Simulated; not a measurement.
## ZrTeSe monolayer, Janus: optical mode 4 A1 against strain, fitted and tested on a withheld row

System: ZrTeSe monolayer, Janus, 1 Zr, 1 Se and 1 Te in the cell. From the study “ZrTeSe monolayer, Janus: modes against biaxial strain in the plane of the sheet”.

Method: DFT PBE, scalar-relativistic, plane waves, PAW; PAW set soft_1. Settings shared by all rows: cutoff 420 eV. These are harmonic frequencies at zero temperature: anharmonic shifts, linewidths and thermal expansion are left out. Spin-orbit coupling is left out, which can matter for the heavy elements here. The starting cell was built on a prototype and not taken from a measurement. Only the zone centre was solved, so an instability at another wavevector cannot show here.

Optical modes are counted from below at rest and tracked from member to member by their patterns, and modes that stay within 0.3 cm⁻¹ of each other stand once; labels, where given, are those at rest; the cell is clamped and the atoms are relaxed.

Computed values, one withheld:

```csv
strain (%),optical mode 4 A1 (cm⁻¹)
-3,?
-2,246.83
-1,241.53
0,236.29
1,230.97
2,225.76
3,220.76
4,215.37
5,210.14
```

**Question.** Choose a law, fit it, and give the withheld optical mode 4 A1 (strain = -3 %).

**Law.** A mode that keeps its pattern shifts smoothly with strain, linearly at first; a cubic holds the slope and its change. In symbols, ω = c0 + c1 x + c2 x² + c3 x³, x in %, with optical mode 4 A1 in cm⁻¹.

**Fit.** Least squares on 8 rows gives c0 = 236.243, c1 = -5.2365, c2 = 0.024502 and c3 = -0.0042677.

```csv
strain (%),computed,fit,computed − fit
-2,246.83,246.848,-0.018
-1,241.53,241.508,0.022
0,236.29,236.243,0.047
1,230.97,231.027,-0.057
2,225.76,225.834,-0.074
3,220.76,220.639,0.121
4,215.37,215.416,-0.046
5,210.14,210.140,0.000
```

At zero strain the mode shifts by -5.24 cm⁻¹, or -2.22 %, for each percent of strain.

**Prediction.** At strain = -3 % the law predicts 252.288 cm⁻¹. The computed value is 252.17 cm⁻¹, 0.118 below the prediction (under 0.1 % of it). The row lies beyond the fitted rows, so this is an extrapolation. The miss is 2 times the rms residual of the fit, 0.060.

Measured cost of this study's runs, whether or not they are used above (PBE, ZrTeSe, 3 atoms, cutoff 420 eV), all on 4 threads of Arm Neoverse V2, shared host:

| run | k-mesh | runs | wall time |
| --- | --- | --- | --- |
| cell relaxation | 6×6×1 | 1 | 13 s |
| cell relaxation | 12×12×1 | 2 | 29 to 31 s each |
| DFPT phonons | 12×12×1 | 9 | 88 s to 1.9 min each |
| relaxation of atoms | 12×12×1 | 8 | 20 to 24 s each |

[Logs are printed without paths, hosts, clocks, repeated set-up lines and the standing remarks that a program may print on its own settings, such as how far it seeks lower states.]

[Hosts, paths, dates, database ids (printed as entryN), source tags and the programs' standing remarks are cut or masked in the printed files.]
